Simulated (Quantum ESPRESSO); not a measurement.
# AlGaN2 ([0001] superlattice of 3 + 3 bilayers, cell built by hand): band edges, effective masses and transport, part 2 of 7

Aim: where do the bands of AlGaN2 ([0001] superlattice of 3 + 3 bilayers, cell built by hand) have their extrema, how heavy are electrons and holes, and what Seebeck coefficient follows?

Quantum ESPRESSO 7.5; DFT PBEsol, scalar-relativistic, plane waves, GBRV ultrasoft pseudopotentials.

So far, gap on the ground-state mesh (eV): step 2 (a first look on a coarse mesh) 2.63.

The structure was built from a prototype and need not be the compound's stable phase.

**3. Relaxing the structure**

Gaps and masses hang on the geometry, which is therefore relaxed at this level first.

File relax.in:

```
&control
   calculation = 'vc-relax'
   prefix = 'x'
   outdir = './tmp'
   pseudo_dir = './pseudo'
   tprnfor = .true.
   tstress = .true.
   forc_conv_thr = 2.0d-05
   etot_conv_thr = 1.0d-07
   nstep = 40
/
&system
   ibrav = 0
   nat = 12
   ntyp = 3
   ecutwfc = 45.0
   ecutrho = 270.0
   occupations = 'fixed'
   nbnd = 50
/
&electrons
   conv_thr = 1.0d-11
   mixing_beta = 0.7
   electron_maxstep = 100
/
&ions
/
&cell
   press_conv_thr = 0.1
/
ATOMIC_SPECIES
 Ga     69.7230  Ga.upf
 Al     26.9815  Al.upf
 N      14.0070  N.upf
CELL_PARAMETERS angstrom
     3.150000000    0.000000000    0.000000000
    -1.575000000    2.727980000    0.000000000
     0.000000000    0.000000000   15.309000000
ATOMIC_POSITIONS crystal
 Ga     0.333333000   0.666667000   0.000000000
 Ga     0.666667000   0.333333000   0.166667000
 Ga     0.333333000   0.666667000   0.333333000
 Al     0.666667000   0.333333000   0.500000000
 Al     0.333333000   0.666667000   0.666667000
 Al     0.666667000   0.333333000   0.833333000
 N      0.333333000   0.666667000   0.125000000
 N      0.666667000   0.333333000   0.291667000
 N      0.333333000   0.666667000   0.458333000
 N      0.666667000   0.333333000   0.625000000
 N      0.333333000   0.666667000   0.791667000
 N      0.666667000   0.333333000   0.958333000
K_POINTS automatic
 9 9 2 0 0 0
```

On the command line:

```sh
$ OMP_NUM_THREADS=1 mpirun -n 4 pw.x -nk 4 -in relax.in > relax.out
```

Output:

```text
[banner, memory and clock lines left out]
Program PWSCF v.7.5

     Message from routine setup:
     using ibrav=0 with symmetry is DISCOURAGED, use correct ibrav instead

     G-vector sticks info

     bravais-lattice index     =            0
     lattice parameter (alat)  =       5.9526  a.u.
     unit-cell volume          =     887.7592 (a.u.)^3
     number of atoms/cell      =           12
     number of atomic types    =            3
     number of electrons       =        96.00
     number of Kohn-Sham states=           50
     kinetic-energy cutoff     =      45.0000  Ry
     charge density cutoff     =     270.0000  Ry
     scf convergence threshold =      1.0E-11
     mixing beta               =       0.7000
     number of iterations used =            8  plain     mixing
     energy convergence thresh.=      1.0E-07
     force convergence thresh. =      2.0E-05
     press convergence thresh. =      1.0E-01
     Exchange-correlation= SLA  PW   PSX  PSC
                           (   1   4  10   8   0   0   0)
     nstep                     =           40

     celldm(1)=   5.952637  celldm(2)=   0.000000  celldm(3)=   0.000000
     celldm(4)=   0.000000  celldm(5)=   0.000000  celldm(6)=   0.000000

     crystal axes: (cart. coord. in units of alat)
               a(1) = (   1.000000   0.000000   0.000000 )
               a(2) = (  -0.500000   0.866025   0.000000 )
               a(3) = (   0.000000   0.000000   4.860000 )

     reciprocal axes: (cart. coord. in units 2 pi/alat)
               b(1) = (  1.000000  0.577350 -0.000000 )
               b(2) = (  0.000000  1.154701  0.000000 )
               b(3) = (  0.000000 -0.000000  0.205761 )

     PseudoPot. # 1 for Ga read from file:
     ./pseudo/Ga.upf
     Pseudo is Ultrasoft + core correction, Zval = 19.0
     Using radial grid of  871 points,  6 beta functions with:
                l(1) =   0
                l(2) =   0
                l(3) =   1
                l(4) =   1
                l(5) =   2
                l(6) =   2
     Q(r) pseudized with  8 coefficients,  rinner =    1.250   1.250   1.250
                                                       1.250   1.250

     PseudoPot. # 2 for Al read from file:
     ./pseudo/Al.upf
     Pseudo is Ultrasoft + core correction, Zval =  3.0
     Using radial grid of  893 points,  3 beta functions with:
                l(1) =   0
                l(2) =   1
                l(3) =   2
     Q(r) pseudized with  8 coefficients,  rinner =    0.900   0.900   0.900
                                                       0.900   0.900

     PseudoPot. # 3 for N  read from file:
     ./pseudo/N.upf
     Pseudo is Ultrasoft + core correction, Zval =  5.0
     Using radial grid of  729 points,  4 beta functions with:
                l(1) =   0
                l(2) =   0
                l(3) =   1
                l(4) =   1
     Q(r) pseudized with  8 coefficients,  rinner =    0.900   0.900   0.900

     atomic species   valence    mass     pseudopotential
     Ga               19.00    69.72300     Ga( 1.00)
     Al                3.00    26.98150     Al( 1.00)
     N                 5.00    14.00700     N ( 1.00)

      6 Sym. Ops. (no inversion) found

   Cartesian axes

     site n.     atom                  positions (alat units)
         1        Ga     tau(   1) = (  -0.0000005   0.5773506   0.0000000  )
         2        Ga     tau(   2) = (   0.5000005   0.2886748   0.8100016  )
         3        Ga     tau(   3) = (  -0.0000005   0.5773506   1.6199984  )
         4        Al     tau(   4) = (   0.5000005   0.2886748   2.4300000  )
         5        Al     tau(   5) = (  -0.0000005   0.5773506   3.2400016  )
         6        Al     tau(   6) = (   0.5000005   0.2886748   4.0499984  )
         7        N      tau(   7) = (  -0.0000005   0.5773506   0.6075000  )
         8        N      tau(   8) = (   0.5000005   0.2886748   1.4175016  )
         9        N      tau(   9) = (  -0.0000005   0.5773506   2.2274984  )
        10        N      tau(  10) = (   0.5000005   0.2886748   3.0375000  )
        11        N      tau(  11) = (  -0.0000005   0.5773506   3.8475016  )
        12        N      tau(  12) = (   0.5000005   0.2886748   4.6574984  )

     number of k points=    24
                       cart. coord. in units 2pi/alat
        k(    1) = (   0.0000000   0.0000000   0.0000000), wk =   0.0123457
        k(    2) = (   0.0000000   0.0000000  -0.1028807), wk =   0.0123457
        k(    3) = (   0.0000000   0.1283001   0.0000000), wk =   0.0740741
        k(    4) = (   0.0000000   0.1283001  -0.1028807), wk =   0.0740741
        k(    5) = (   0.0000000   0.2566001   0.0000000), wk =   0.0740741
        k(    6) = (   0.0000000   0.2566001  -0.1028807), wk =   0.0740741
        k(    7) = (   0.0000000   0.3849002   0.0000000), wk =   0.0740741
        k(    8) = (   0.0000000   0.3849002  -0.1028807), wk =   0.0740741
        k(    9) = (   0.0000000   0.5132002   0.0000000), wk =   0.0740741
        k(   10) = (   0.0000000   0.5132002  -0.1028807), wk =   0.0740741
        k(   11) = (   0.1111111   0.1924501   0.0000000), wk =   0.0740741
        k(   12) = (   0.1111111   0.1924501  -0.1028807), wk =   0.0740741
        k(   13) = (   0.1111111   0.3207502   0.0000000), wk =   0.1481481
        k(   14) = (   0.1111111   0.3207502  -0.1028807), wk =   0.1481481
        k(   15) = (   0.1111111   0.4490502   0.0000000), wk =   0.1481481
        k(   16) = (   0.1111111   0.4490502  -0.1028807), wk =   0.1481481
[...]
Dense  grid:    66535 G-vectors     FFT dimensions: (  32,  32, 160)

     Smooth grid:    36141 G-vectors     FFT dimensions: (  25,  25, 125)

     Initial potential from superposition of free atoms

     starting charge      92.9929, renormalised to      96.0000
     Starting wfcs are   72 randomized atomic wfcs

     per-process dynamical memory:    84.7 Mb

     Self-consistent Calculation

     iteration #  1     ecut=    45.00 Ry     beta= 0.70
     Davidson diagonalization with overlap
     ethr =  1.00E-02,  avg # of iterations =  4.6

     total energy              =   -1135.20494367 Ry
     estimated scf accuracy    <     291.27481431 Ry

     iteration #  2     ecut=    45.00 Ry     beta= 0.70
     Davidson diagonalization with overlap
     c_bands:  4 eigenvalues not converged
     c_bands:  1 eigenvalues not converged
     c_bands:  3 eigenvalues not converged
     ethr =  1.00E-02,  avg # of iterations = 38.7

     total energy              =   -1133.97518202 Ry
     estimated scf accuracy    <   12119.88229079 Ry

     iteration #  3     ecut=    45.00 Ry     beta= 0.70
[...]
cart. coord. in units 2pi/alat
[...]
k(   17) = (   0.1111938   0.5777797   0.0000000), wk =   0.0740741
        k(   18) = (   0.1111938   0.5777797  -0.1031207), wk =   0.0740741
        k(   19) = (   0.2223875   0.3851865   0.0000000), wk =   0.0740741
        k(   20) = (   0.2223875   0.3851865  -0.1031207), wk =   0.0740741
        k(   21) = (   0.2223875   0.5135820   0.0000000), wk =   0.1481481
        k(   22) = (   0.2223875   0.5135820  -0.1031207), wk =   0.1481481
        k(   23) = (   0.3335813   0.5777797   0.0000000), wk =   0.0246914
        k(   24) = (   0.3335813   0.5777797  -0.1031207), wk =   0.0246914

     Dense  grid:    66247 G-vectors     FFT dimensions: (  32,  32, 160)

     Smooth grid:    36063 G-vectors     FFT dimensions: (  25,  25, 125)

     Initial potential from superposition of free atoms

     starting charge      92.9929, renormalised to      96.0000
     Starting wfcs are   72 randomized atomic wfcs

     per-process dynamical memory:    84.9 Mb

     Self-consistent Calculation

[...]
c_bands:  1 eigenvalues not converged
     c_bands:  1 eigenvalues not converged
     c_bands:  1 eigenvalues not converged
     c_bands:  1 eigenvalues not converged
     c_bands:  1 eigenvalues not converged
     c_bands:  2 eigenvalues not converged
[...]
c_bands:  3 eigenvalues not converged
     c_bands:  5 eigenvalues not converged
     c_bands:  3 eigenvalues not converged
     c_bands:  2 eigenvalues not converged
     c_bands:  5 eigenvalues not converged
     c_bands:  1 eigenvalues not converged
[...]
negative rho (up, down):  8.940E-05 0.000E+00

[...]
negative rho (up, down):  4.816E-05 0.000E+00

[...]
negative rho (up, down):  1.303E-04 0.000E+00

[...]
negative rho (up, down):  1.060E-06 0.000E+00

[...]
total energy              =   -1386.41839686 Ry
[...]
iteration # 24     ecut=    45.00 Ry     beta= 0.70
     Davidson diagonalization with overlap
     ethr =  4.80E-10,  avg # of iterations =  2.7

     total energy              =   -1386.41839695 Ry
     estimated scf accuracy    <       0.00000002 Ry

     iteration # 25     ecut=    45.00 Ry     beta= 0.70
     Davidson diagonalization with overlap
     ethr =  2.27E-11,  avg # of iterations =  5.2

     total energy              =   -1386.41839696 Ry
     estimated scf accuracy    <          9.8E-09 Ry

     iteration # 26     ecut=    45.00 Ry     beta= 0.70
     Davidson diagonalization with overlap
     ethr =  1.03E-11,  avg # of iterations =  3.0

     total energy              =   -1386.41839696 Ry
     estimated scf accuracy    <          1.3E-09 Ry

     iteration # 27     ecut=    45.00 Ry     beta= 0.70
     Davidson diagonalization with overlap
     ethr =  1.40E-12,  avg # of iterations =  3.1

     total energy              =   -1386.41839696 Ry
     estimated scf accuracy    <          3.2E-10 Ry

     iteration # 28     ecut=    45.00 Ry     beta= 0.70
     Davidson diagonalization with overlap
     ethr =  3.33E-13,  avg # of iterations =  3.2

     total energy              =   -1386.41839696 Ry
     estimated scf accuracy    <          3.4E-11 Ry

     iteration # 29     ecut=    45.00 Ry     beta= 0.70
     Davidson diagonalization with overlap
     ethr =  1.00E-13,  avg # of iterations =  2.1

     total energy              =   -1386.41839696 Ry
     estimated scf accuracy    <          1.2E-11 Ry

     iteration # 30     ecut=    45.00 Ry     beta= 0.70
     Davidson diagonalization with overlap
     ethr =  1.00E-13,  avg # of iterations =  1.1

     total energy              =   -1386.41839696 Ry
     estimated scf accuracy    <          1.2E-12 Ry

     iteration # 31     ecut=    45.00 Ry     beta= 0.70
     Davidson diagonalization with overlap
     ethr =  1.00E-13,  avg # of iterations =  1.0

     End of self-consistent calculation

[...]
k =-0.0000-0.0000-0.1031 (  4502 PWs)   bands (ev):

[...]
k = 0.0000 0.5136 0.0000 (  4521 PWs)   bands (ev):

[...]
k = 0.0000 0.5136-0.1031 (  4520 PWs)   bands (ev):

[...]
k = 0.1112 0.1926 0.0000 (  4549 PWs)   bands (ev):

[...]
k = 0.1112 0.1926-0.1031 (  4518 PWs)   bands (ev):

[...]
k = 0.1112 0.3210 0.0000 (  4515 PWs)   bands (ev):

[...]
k = 0.1112 0.3210-0.1031 (  4520 PWs)   bands (ev):

[...]
k = 0.1112 0.4494 0.0000 (  4515 PWs)   bands (ev):

[...]
k = 0.1112 0.4494-0.1031 (  4504 PWs)   bands (ev):

[...]
k = 0.1112 0.5778 0.0000 (  4474 PWs)   bands (ev):

[...]
13.7530  13.8082

          k = 0.1112 0.5778-0.1031 (  4474 PWs)   bands (ev):

[...]
13.8763  14.1087

          k = 0.2224 0.3852 0.0000 (  4484 PWs)   bands (ev):

[...]
14.8257  14.8506

          k = 0.2224 0.3852-0.1031 (  4512 PWs)   bands (ev):

[...]
14.8544  14.8705

          k = 0.2224 0.5136 0.0000 (  4480 PWs)   bands (ev):

[...]
14.2097  14.7066

          k = 0.2224 0.5136-0.1031 (  4496 PWs)   bands (ev):

[...]
14.2794  14.6444

          k = 0.3336 0.5778 0.0000 (  4440 PWs)   bands (ev):

[...]
3.4148   3.8161   4.0393   4.3209   4.3619   4.4473   4.7385   5.5333
     5.5519   6.2032   6.2852   6.3689   7.3716   7.3923   7.5681   7.5841
    13.8878  15.2081

          k = 0.3336 0.5778-0.1031 (  4458 PWs)   bands (ev):

   -83.3166 -83.3117 -83.3116 -83.1931 -83.1874 -83.1873 -83.0834 -83.0810
   -83.0809  -5.7552  -5.6366  -5.3439  -4.7831  -4.1227  -4.0169  -3.9760
    -3.9296  -3.9231  -3.8987  -3.8806  -3.8359  -3.8185  -3.7785  -3.7404
    -3.7150  -3.6972  -3.2645  -2.0983  -2.0276  -1.9715   3.0658   3.2961
     3.5231   3.8759   4.0495   4.1529   4.3318   4.5801   4.8518   4.9291
     6.0913   6.1534   6.6396   6.7041   6.7318   6.7781   7.8086   7.8702
    14.1283  14.4727

     highest occupied, lowest unoccupied level (ev):     9.2349   11.8015

!    total energy              =   -1386.41839696 Ry
     estimated scf accuracy    <          9.7E-14 Ry

     The total energy is the sum of the following terms:
     one-electron contribution =   -2152.01090421 Ry
     hartree contribution      =    1126.68196963 Ry
     xc contribution           =    -189.80226357 Ry
     ewald contribution        =    -171.28719881 Ry

     convergence has been achieved in  31 iterations

     Forces acting on atoms (cartesian axes, Ry/au):

[...]
atom    5 type  2   force =     0.00000000    0.00000000   -0.00001234
     atom    6 type  2   force =     0.00000000    0.00000000   -0.00000785
     atom    7 type  3   force =    -0.00000000   -0.00000000    0.00001131
     atom    8 type  3   force =     0.00000000    0.00000000    0.00000818
     atom    9 type  3   force =    -0.00000000   -0.00000000   -0.00000088
     atom   10 type  3   force =    -0.00000000   -0.00000000   -0.00000861
     atom   11 type  3   force =     0.00000000    0.00000000   -0.00001263
     atom   12 type  3   force =     0.00000000    0.00000000    0.00000242

     Total force =     0.000031     Total SCF correction =     0.000001

     Computing stress (Cartesian axis) and pressure

          total   stress  (Ry/bohr**3)                   (kbar)     P=       -0.04
  -0.00000021  -0.00000000  -0.00000000           -0.03       -0.00       -0.00
   0.00000000  -0.00000021  -0.00000000            0.00       -0.03       -0.00
  -0.00000000  -0.00000000  -0.00000038           -0.00       -0.00       -0.06

     XML data file, charge density, pseudopotentials, collected wavefunctions
```

It took 18 min on 4 MPI ranks of Arm Neoverse N1, shared host; peak memory 0.18 GiB; 72 min of CPU time.

Relaxation path:

| step | energy less that of the first step (eV) | largest force (eV/Å) | volume (Å³) |
| --- | --- | --- | --- |
| 1 | 0.0000 | 1.1736 | 131.55 |
| 2 | -0.0378 | 0.5324 | 131.28 |
| 3 | -0.0630 | 0.3400 | 131.08 |
| 4 | -0.0827 | 0.3522 | 131.03 |
| 5 | -0.0986 | 0.2981 | 131.02 |
| 6 | -0.1064 | 0.1521 | 131.03 |
| 7 | -0.1086 | 0.0521 | 131.05 |
| 8 | -0.1091 | 0.0376 | 131.06 |
| 9 | -0.1092 | 0.0239 | 131.05 |
| 10 | -0.1093 | 0.0085 | 131.05 |
| 11 | -0.1093 | 0.0025 | 131.05 |
| 12 | -0.1093 | 0.0007 | 131.05 |
| 13 | -0.1093 | 0.0003 | 131.05 |
| 14 | -0.1077 | 0.0003 | 131.05 |

| conventional cell, symmetrised | before | after | change |
| --- | --- | --- | --- |
| a (Å) | 3.150 | 3.148 | -0.1 % |
| b (Å) | 3.150 | 3.148 | -0.1 % |
| c (Å) | 15.309 | 15.273 | -0.2 % |
| volume (Å³/atom) | 10.96 | 10.92 | -0.4 % |

The atoms that moved most (Å, as changes of fractional coordinates times the final cell):

| atom | dx | dy | dz | length |
| --- | --- | --- | --- | --- |
| N9 | 0.000 | 0.000 | 0.110 | 0.110 |
| N12 | 0.000 | 0.000 | -0.088 | 0.088 |
| Al6 | 0.000 | 0.000 | -0.077 | 0.077 |
| Ga1 | 0.000 | 0.000 | -0.067 | 0.067 |
| Ga3 | 0.000 | 0.000 | 0.055 | 0.055 |
| Al4 | 0.000 | 0.000 | 0.050 | 0.050 |
| N8 | 0.000 | 0.000 | 0.041 | 0.041 |
| N10 | 0.000 | 0.000 | 0.039 | 0.039 |

This step gave:

| Property | Result |
| --- | --- |
| free energy | -18863.1832 eV |
| energy per atom | -1571.9319 eV |
| volume per atom | 10.92 Å³ |
| pressure | -0.004 GPa |
| gap on the ground-state mesh | 2.567 eV |

The relaxation ends with a largest force of 3.2e-4 eV/Å.

(Part 2 of 7 ends here.)

[Launcher and loader lines and one remark on files are left out of these logs.]

[Logs are printed without paths, hosts, clocks, repeated set-up lines and the standing remarks that a program may print on its own settings, such as how far it seeks lower states.]

[Hosts, paths, dates, database ids (printed as entryN), source tags and the programs' standing remarks are cut or masked in the printed files.]
